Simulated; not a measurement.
# Stack of 1T-ZnBr2 under 1T-ZrSSe, upper layer turned by 180° in a perpendicular field, part 2 of 2

Aim: how the stack of 1T-ZnBr2 under 1T-ZrSSe, upper layer turned by 180° screens a field along its normal, and what the field does to its bands. A positive field points along +c.

Plane-wave DFT, PBE-D3(BJ), built-in PAW.

So far. Step 2 (Relaxation): The lattice constant a goes from 3.527 to 3.716 Å.

### 3. Atoms held, field 0, start network

A sawtooth potential applies the field, turning back in the middle of the vacuum. With the dipole correction the typed value is the field outside the slab. The induced dipole is small, so the SCF threshold is tight.

The cell differs from the one that the last finished run ended in (c 49.579 → 27.203 Å).

Input file input.yaml:

```yaml
crystal:
  lattice:
    - [3.7161100574, 0.0, 0.0]
    - [-1.8580550287, 3.218245713, 0.0]
    - [0.0, 0.0, 27.2031253143]
  atoms:
    - { symbol: Br, position: [0.6666666667, 0.3333333333, 0.3308443385] }
    - { symbol: Zn, position: [0.0, 0.0, 0.3860820452] }
    - { symbol: Br, position: [0.3333333333, 0.6666666667, 0.4411034445] }
    - { symbol: Se, position: [0.6666666667, 0.3333333333, 0.5577201112] }
    - { symbol: Zr, position: [0.3333333333, 0.6666666667, 0.6179446566] }
    - { symbol: S, position: [0.0, 0.0, 0.6691556615] }
kpoints:
  mp_grid: { grid: [18, 18, 1] }
  band_path:
    path: [[0, 0, 0], [0.5, 0, 0], [0.33333333, 0.33333333, 0], [0, 0, 0]]
    npoints: 16
hamiltonian:
  xc: pbe
  dispersion: d3bj
scf:
  occupations: { method: fermi_dirac, width: 0.02585 }
  convergence: { dr2_threshold: 1.0e-10 }
efield:
  axis: 3
  dipole_correction: true
  ramp_position: 0.97
  ramp_width: 0.06
  amplitude: 0
output:
  dos: { projected: true, e_range: [-6, 5] }
  write_potential: true
  write_density: true
  volumetric_format: npy
  elf: true
```

Command:

```sh
$ dft run input.yaml --threads 4 --pin off --max-ram 6144MiB --backend cpu --events-out ev --progress --plain --runs-dir out
```

Numbers of over 12 decimals in the logs are rounded to 6 here.

Log:

```text
[...]
Crystal: 6 atoms, lattice volume = 325.332 Å³
Basis set: ecut = 420 eV, 6379 PW (Γ)
Bands: 36, of which v1, the nominal top of the filled ones, is band 30 counted from 1 (29 counted from 0)
Symmetry: 6 space group operations
[...]
k-points: 37 of 324 (time reversal used)
[...]
SCF iter   1: F=—  HF=-19448.789355 eV  |F-HF|=—  |Δ(HF+E_count)|=         —  Δρ=9.90e-4  dr2=7.95e-3  ethr=1.77e-3  p=-0.006 e·Å  D=-3.22e-3 V/Å  ΔV_dip=0.09 eV  dr2_dipole=1.46e-3  V_vac-E_F(+/−)=5.47/5.38 eV  ⟨swp⟩=12.4  Hψ=7349  notcnv=0  defer=2
efield: sawtooth ramp at fractional position 0.9700 (set: `efield.ramp_position`, or a place that a band, a saddle search or an elastic batch's reference lends), width 0.0600; the density the first Hamiltonian is built on has a dipole p = -0.006 e·Å; the dipole correction subtracts the counter field D = -3.22e-3 V/Å, which shifts the + side's vacuum level by +0.09 eV against the − side's; the planar-averaged density in the ramp window peaks in size at 9.6e-6 e/Å³
[...]
SCF iter   2: F=—  HF=-19448.794330 eV  |F-HF|=—  |Δ(HF+E_count)|=   4.97e-3  Δρ=6.31e-4  dr2=3.81e-3  ethr=1.32e-5  p=0.004 e·Å  D=2.35e-3 V/Å  ΔV_dip=-0.06 eV  dr2_dipole=5.84e-4  V_vac-E_F(+/−)=5.43/5.49 eV  ⟨swp⟩=2.7  Hψ=3024  notcnv=0  defer=62
[...]
SCF iter  12: F=-19448.794628 eV  HF=-19448.794628 eV  |F-HF|=4.37e-11  |Δ(HF+E_count)|=  1.38e-10  Δρ=6.96e-8  dr2=6.58e-11  ethr=1.00e-12  p=-0.001 e·Å  D=-7.29e-4 V/Å  ΔV_dip=0.02 eV  dr2_dipole=7.81e-12  V_vac-E_F(+/−)=5.50/5.48 eV  ⟨swp⟩=9.7  Hψ=3784  notcnv=0
SCF 1 converged in 12 iterations: F = -19448.794628 eV  dr2 = 6.58e-11
[...]
NSCF: frozen V_eff on 49 k-points
efield: sawtooth ramp at fractional position 0.9700 (kept from the solve that this one continues, or follows in the run), width 0.0600; the density the first Hamiltonian is built on has a dipole p = -0.001 e·Å; the dipole correction subtracts the counter field D = -7.29e-4 V/Å, which shifts the + side's vacuum level by +0.02 eV against the − side's; the planar-averaged density in the ramp window peaks in size at 2.5e-6 e/Å³
WARN: The output density's exchange-correlation potential varies sharply where the density is thin. Do not read a vacuum level from v_tot or v_xc, or from such a field of the output density. On a cell that repeats whose density bears no net charge and no dipole along the vacuum's axis use v_es (v_loc + v_h of the components); under efield.dipole_correction with no amplitude use v_es + v_field, which holds any externa [...]
SCF converged after 12 iterations
Free energy (F): -19448.794628 eV
[...]
Internal energy: -19448.794628 eV  (E = F + TS)
E sigma→0 (E₀):  -19448.794628 eV
Entropy (-TS):   -0.000000 eV (-0.000 meV/atom)
Fermi energy:    0.060421 eV
Dipole field:    D = -0.000726 V/Å  (p = -0.001305 e·Å, saw-weighted, corrected)
Work function:   Φ+ = 5.4976 eV   Φ− = 5.4779 eV
Levels:          The Fermi level and band energies are counted from a zero that moves with the ramp; work functions are not
[...]
--- Band table (eV; the first three rows and the last of 37) ---
  k-point 0: bands = [... 26 lower, -1.4183, -1.2163, -0.2694, -0.2694, 1.0009, 1.0009, 1.7588, 2.4166, ... 2 higher]
  k-point 1: bands = [... 26 lower, -1.4093, -1.1371, -0.5333, -0.3867, 1.0566, 1.1352, 1.8288, 2.5335, ... 2 higher]
  k-point 2: bands = [... 26 lower, -1.4068, -1.1520, -0.9448, -0.6336, 1.0717, 1.4293, 2.0075, 2.7966, ... 2 higher]
  k-point 36: bands = [... 26 lower, -2.4306, -2.4157, -1.9460, -1.8844, 1.7468, 2.2325, 2.4415, 2.8845, ... 2 higher]
```

It took 58 s on 4 threads of Intel Xeon at 2.50GHz (Skylake/Cascade Lake), shared host; peak memory 0.96 GiB.

This step gave:

```
dipole along the normal            : -0.001305 e·Å
gap along the path                 : 0.6867 eV
smallest direct gap along the path : 1.270 eV
ionisation energy, upper face      : 5.827 eV
electron affinity, upper face      : 5.141 eV
gap, the smaller of path and mesh  : 0.6867 eV
```

Running mean over a fixed 2.7 Å (it still follows the layers) of the planar mean; the ramp of the sawtooth is left out. The electron's electrostatic potential energy less the Fermi level by z:

| z (Å) | electron's electrostatic potential energy less the Fermi level (eV) |
| --- | --- |
| 4 | 5.48 |
| 5 | 5.48 |
| 6 | 5.45 |
| 7 | 4.77 |
| 8 | 0.0448 |
| 9 | -3.66 |
| 10 | -5.75 |
| 11 | -5.78 |
| 12 | -3.73 |
| 13 | -0.431 |
| 14 | 1.73 |
| 15 | -1.44 |
| 16 | -6.84 |
| 17 | -8.28 |
| 18 | -5.50 |
| 19 | 0.402 |
| 20 | 4.42 |
| 21 | 5.45 |
| 22 | 5.50 |
| 23 | 5.50 |
| 24 | 5.50 |

The density of states has structure finer than the step of the table below, so its rows give means over 0.25 eV, whole bins alone (the curve runs from -6 to 2.35 eV). Peaks (eV: height): -5.200: 17.3, -3.600: 12.7, -2.990: 29.2, -2.770: 17.0, -2.060: 14.0, -2.000: 19.7, -1.810: 12.6.

Table of density of states by energy, zero at the Fermi level of the run, which the smearing sets inside the gap; means over each step:

| energy (eV) | density of states (states/eV a cell) |
| --- | --- |
| -5.75 | 0.794 |
| -5.50 | 4.41 |
| -5.25 | 3.78 |
| -5.00 | 0.601 |
| -4.75 | 2.35 |
| -4.50 | 3.56 |
| -4.25 | 4.29 |
| -4.00 | 3.98 |
| -3.75 | 7.20 |
| -3.50 | 5.57 |
| -3.25 | 6.72 |
| -3.00 | 9.33 |
| -2.75 | 7.46 |
| -2.50 | 4.44 |
| -2.25 | 4.94 |
| -2.00 | 8.92 |
| -1.75 | 9.24 |
| -1.50 | 5.14 |
| -1.25 | 2.64 |
| -1.00 | 2.80 |
| -0.75 | 0.468 |
| -0.50 | 0.306 |
| -0.25 | 0.0152 |
| 0.00 | 0 |
| 0.25 | 0.0331 |
| 0.50 | 1.18 |
| 0.75 | 1.56 |
| 1.00 | 2.67 |
| 1.25 | 2.13 |
| 1.50 | 1.38 |
| 1.75 | 1.38 |
| 2.00 | 2.63 |

Projected DOS per atom over height of the atomic layer and energy from the Fermi level. Layers: Br Zn Br Se Zr S from below.

Ten even steps from '_' (0.00 states/eV) to '@' (2.80 states/eV), each cell a mean:
```
__..__..##__
________==__
________==__
________##__
________--__
____________
____________
____________
______--__..
______++..::
**__**##..--
@@__@@==....
==__==::..::
++__====--++
++__++::++@@
==__====--++
::__::----==
::__--::::==
::__::......
..__..______
==++==______
____________
```
Columns: height of the atomic layer (Å) from 9 to 18.2 (not evenly spaced); rows upwards: energy from the Fermi level (eV) from -5.96 to 2.32.

Electronic bands along the path, in eV, zero at the Fermi level of the run, which the smearing sets inside the gap:

| point | band 27 | band 28 | band 29 | band 30 | band 31 | band 32 | band 33 | band 34 |
| --- | --- | --- | --- | --- | --- | --- | --- | --- |
| Γ | -1.48 | -1.28 | -0.33 | -0.33 | 0.94 | 0.94 | 1.70 | 2.36 |
| halfway | -2.09 | -1.56 | -1.22 | -1.05 | 0.73 | 2.09 | 2.39 | 2.92 |
| M | -2.00 | -1.81 | -1.72 | -1.34 | 0.36 | 2.03 | 2.56 | 2.87 |
| halfway | -2.30 | -2.16 | -2.00 | -1.75 | 1.07 | 2.40 | 2.56 | 2.65 |
| K | -2.49 | -2.48 | -2.01 | -1.94 | 1.69 | 2.17 | 2.38 | 2.82 |
| halfway | -2.15 | -1.91 | -1.77 | -1.09 | 1.26 | 1.68 | 2.70 | 3.06 |
| Γ | -1.48 | -1.28 | -0.33 | -0.33 | 0.94 | 0.94 | 1.70 | 2.36 |

Electrostatic potential energy in the ca plane at fractional y = 0.000, with atoms of Zn and S within 0.2 Å of it. With pseudopotentials it is smooth inside the atoms' cores, unlike the true potential.

Ten even steps from '0' (-23 eV) to '9' (6 eV), each cell a mean:
```
99999999999999999999972000168999999999999873
99999999999999999999985100478999999999988876
99999999999999999999888656788899999988887777
99999999999999999998788888887889999887776556
99999999999999999987778899877789999876665445
99999999999999999988778888877789999877776556
99999999999999999998888877888899999988877667
99999999999999999999887423688999999999888777
99999999999999999999974000278999999999998884
99999999999999999999871000068999999999999872
```
Columns run along c (16.0 Å, from fractional 0.06 to 0.65 of the cell; values clipped at the 3rd and 97th percentile), rows up along a (3.7 Å). Atoms in or near the plane, at fractional coordinates: Zn at (0.39, 0.00).

ELF in the ca plane at fractional y = 0.000, with atoms of Zn and S within 0.2 Å of it. It is the smooth field of the valence electrons, not physical close to the nuclei.

Ten even steps from '0' (0.00) to '9' (0.89), each cell a mean:
```
11000111000000000001478526998520000000000000
11111122210000122211268989997410000000000000
42111246541002466531126899864200000000000000
74212578863004788741111455421000000000000000
86212689874015888852110111000000000000000000
85212588873005788842111232110000000000000000
63111367752003677741113687642100000000000000
31111134320001244421147999985310000000000000
11000111000000011111378768997520000000000000
11000110000000000001588305998520000000000000
```
Columns run along c (16.0 Å, from fractional 0.35 to 0.94 of the cell), rows up along a (3.7 Å). Atoms in or near the plane, at fractional coordinates: Zn at (0.39, 0.00), S at (0.67, 0.00).

Valence density in the ca plane at fractional y = 0.000, with atoms of Zn and S within 0.2 Å of it. It is the smooth field of the valence electrons, not physical close to the nuclei.

Ten steps, logarithmic in the rise over the least value, from '0' (0 e/Å³) to '9' (27 e/Å³), each cell a mean:
```
00000000000158841000000000000001233232100000
00000000000124421000000000000001123332000000
00000000011111111110000000111101112211000000
00000000111110011111000001111111111100000000
00000000121110011211000001222111100000000000
00000000111110011111000001121111110000000000
00000000111111111111000001111111111110000000
00000000001112211100000000000001122221000000
00000000000136631000000000000001233332100000
00000000000269952000000000000001232133100000
```
Columns run along c (16.0 Å, from fractional 0.21 to 0.79 of the cell), rows up along a (3.7 Å). Atoms in or near the plane, at fractional coordinates: Zn at (0.39, 0.00), S at (0.67, 0.00).

The gap is 0.69 eV, with the valence edge 5.83 eV and the conduction edge 5.14 eV under the upper vacuum level.

### 4. Single point, field 0.1 V/Å

input.yaml: that of step 3 with these lines changed.

```diff
@@ -26,7 +26,6 @@
   dipole_correction: true
-  ramp_position: 0.97
-  ramp_width: 0.06
-  amplitude: 0
+  ramp_position: 0.954
+  ramp_width: 0.0864
+  amplitude: 0.1
 output:
-  dos: { projected: true, e_range: [-6, 5] }
   write_potential: true
@@ -34,2 +33 @@
   volumetric_format: npy
-  elf: true
```

Log:

```text
[...]
Crystal: 6 atoms, lattice volume = 325.332 Å³
Basis set: ecut = 420 eV, 6379 PW (Γ)
Bands: 36, of which v1, the nominal top of the filled ones, is band 30 counted from 1 (29 counted from 0)
Symmetry: 6 space group operations
[...]
k-points: 37 of 324 (time reversal used)
[...]
k-point 0: bands = [... 26 lower, -1.4800, -1.1643, -0.1990, -0.1990, 1.0740, 1.0740, 1.8234, 2.3630, ... 2 higher]
  k-point 1: bands = [... 26 lower, -1.4706, -1.0848, -0.4630, -0.3163, 1.1295, 1.2081, 1.8953, 2.4781, ... 2 higher]
  k-point 2: bands = [... 26 lower, -1.4675, -1.0870, -0.8844, -0.5635, 1.1446, 1.5020, 2.0766, 2.7397, ... 2 higher]
  k-point 36: bands = [... 26 lower, -2.4020, -2.3922, -1.9669, -1.8782, 1.8208, 2.3029, 2.4909, 2.8503, ... 2 higher]
[key lines of the parts left out:]
SCF converged after 14 iterations
Free energy (F): -19448.797675 eV
Fermi energy:    0.133008 eV
Dipole field:    D = 0.034620 V/Å  (p = 0.062244 e·Å, saw-weighted, corrected)
```

It took 61 s on 4 threads; peak memory 0.95 GiB.

The dipole is 0.0622 e·Å, 0.0635 e·Å from its value without field, and the gap 0.691 eV.

### 5. Single point, field -0.1 V/Å

input.yaml: that of step 4 with these lines changed.

```diff
@@ -28,3 +28,3 @@
   ramp_width: 0.0864
-  amplitude: 0.1
+  amplitude: -0.1
 output:
```

Log:

```text
[...]
Crystal: 6 atoms, lattice volume = 325.332 Å³
Basis set: ecut = 420 eV, 6379 PW (Γ)
Bands: 36, of which v1, the nominal top of the filled ones, is band 30 counted from 1 (29 counted from 0)
Symmetry: 6 space group operations
[...]
k-points: 37 of 324 (time reversal used)
[...]
k-point 0: bands = [... 26 lower, -1.3546, -1.2660, -0.3402, -0.3402, 0.9276, 0.9276, 1.6901, 2.4720, ... 2 higher]
  k-point 1: bands = [... 26 lower, -1.3465, -1.1866, -0.6038, -0.4575, 0.9834, 1.0620, 1.7589, 2.5899, ... 2 higher]
  k-point 2: bands = [... 26 lower, -1.3453, -1.2167, -1.0038, -0.7040, 0.9983, 1.3562, 1.9360, 2.8533, ... 2 higher]
  k-point 36: bands = [... 26 lower, -2.4571, -2.4423, -1.9107, -1.8780, 1.6725, 2.1618, 2.3825, 2.9268, ... 2 higher]
[key lines of the parts left out:]
SCF converged after 14 iterations
Free energy (F): -19448.797937 eV
Fermi energy:    -0.012518 eV
Dipole field:    D = -0.036084 V/Å  (p = -0.064876 e·Å, saw-weighted, corrected)
```

The job ended after 60 s (4 threads; peak memory 0.94 GiB).

The dipole is -0.0649 e·Å, -0.0636 e·Å from its value without field, and the gap 0.682 eV.

### 6. Response, atoms held

This step: plane-wave DFT, PBE-D3(BJ), built-in PAW; response to a field along the normal, atoms held.

The dipoles give the slope, and the difference of two potentials shows where the field is screened.

This step gave:

- equivalent conductor thickness p/(ε₀AE): 9.617 Å
- distance between the outer atoms: 9.203 Å

Table of dipole of the cell by applied field:

| applied field (V/Å) | dipole of the cell (e·Å) |
| --- | --- |
| -0.1000 | -0.0649 |
| 0.0000 | -0.00130 |
| 0.1000 | 0.0622 |

Local field over the applied field, running mean. From the potentials at -0.1 and 0.1 V/Å; running mean over 2.8 Å. Local field over applied field against z:

| z (Å) | local field over applied field |
| --- | --- |
| 5 | 0.997 |
| 6 | 0.969 |
| 7 | 0.811 |
| 8 | 0.507 |
| 9 | 0.243 |
| 10 | 0.148 |
| 11 | 0.146 |
| 12 | 0.219 |
| 13 | 0.343 |
| 14 | 0.345 |
| 15 | 0.191 |
| 16 | 0.0634 |
| 17 | 0.0574 |
| 18 | 0.174 |
| 19 | 0.451 |
| 20 | 0.769 |
| 21 | 0.958 |
| 22 | 0.995 |
| 23 | 1.000 |

Electrons, planar mean, per unit field. The induced electron density by z:

| z (Å) | induced electron density (e/Å³ per V/Å) |
| --- | --- |
| 4.5 | 2.6e-6 |
| 5.0 | 9.4e-6 |
| 5.5 | 3.3e-5 |
| 6.0 | 1.1e-4 |
| 6.5 | 3.4e-4 |
| 7.0 | 9.5e-4 |
| 7.5 | 0.00228 |
| 8.0 | 0.00360 |
| 8.5 | 0.00209 |
| 9.0 | 8.5e-4 |
| 9.5 | -3.2e-4 |
| 10.0 | -0.00140 |
| 10.5 | -1.2e-6 |
| 11.0 | 0.00138 |
| 11.5 | 3.9e-4 |
| 12.0 | -7.8e-4 |
| 12.5 | -0.00190 |
| 13.0 | -0.00261 |
| 13.5 | -3.7e-4 |
| 14.0 | 0.00223 |
| 14.5 | 0.00263 |
| 15.0 | 9.2e-4 |
| 15.5 | 5.1e-4 |
| 16.0 | -2.6e-4 |
| 16.5 | -5.8e-4 |
| 17.0 | 2.5e-4 |
| 17.5 | 1.5e-4 |
| 18.0 | -5.4e-4 |
| 18.5 | -0.00157 |
| 19.0 | -0.00372 |
| 19.5 | -0.00279 |
| 20.0 | -0.00125 |
| 20.5 | -4.6e-4 |
| 21.0 | -1.5e-4 |
| 21.5 | -4.8e-5 |
| 22.0 | -1.5e-5 |
| 22.5 | -4.2e-6 |
| 23.0 | -1.2e-6 |

The smaller of the gaps on the path and on the k-mesh, counted as 0 under 0.03 eV. Gap against applied field:

| applied field (V/Å) | gap (eV) |
| --- | --- |
| -0.1000 | 0.682 |
| 0.0000 | 0.687 |
| 0.1000 | 0.691 |

By hand: between -0.1 and 0.1 V/Å the dipole changes by 0.1271 e·Å, a slope of 0.6356 e·Å²/V. A perfect conductor of thickness t has p = ε₀AEt, so t = 180.95 × 0.6356 / 11.959 = 9.62 Å (e/ε₀ = 180.95 V·Å, A in Å²).

The induced dipole is that of a conductor 9.62 Å thick.

### 7. What came out

```
gap without field                          : 0.687 eV
ionisation energy, upper face              : 5.83 eV
electron affinity, upper face              : 5.14 eV
equivalent conductor thickness, atoms held : 9.62 Å
```

In words: The induced dipole equals that of a perfect conductor 9.62 Å thick, while the outer atoms lie 9.20 Å apart; an out-of-plane ε follows only once a thickness t is chosen, by 1 − 1/ε = 9.62 Å / t. The gap stays within 0.01 eV of 0.69 eV over the fields run, up to 0.1 V/Å in size. Semilocal functionals give gaps that are too small, and excitons are not included. Spin-orbit coupling is left out.

[Logs are printed without paths, hosts, clocks, repeated set-up lines and the standing remarks that a program may print on its own settings, such as how far it seeks lower states.]

[Hosts, paths, dates, database ids (printed as entryN), source tags and the programs' standing remarks are cut or masked in the printed files.]

[Maps of the electrostatic potential energy from the program leave out the sawtooth potential of an applied field or a dipole correction, so their vacuum need not be flat; planar profiles and work functions include it.]

[The density of states shown here was stored with 400 of the rows of the run's finer table, so its peaks can read low, often by over a quarter, or be missed, and its means over a window can be off by a tenth or more.]
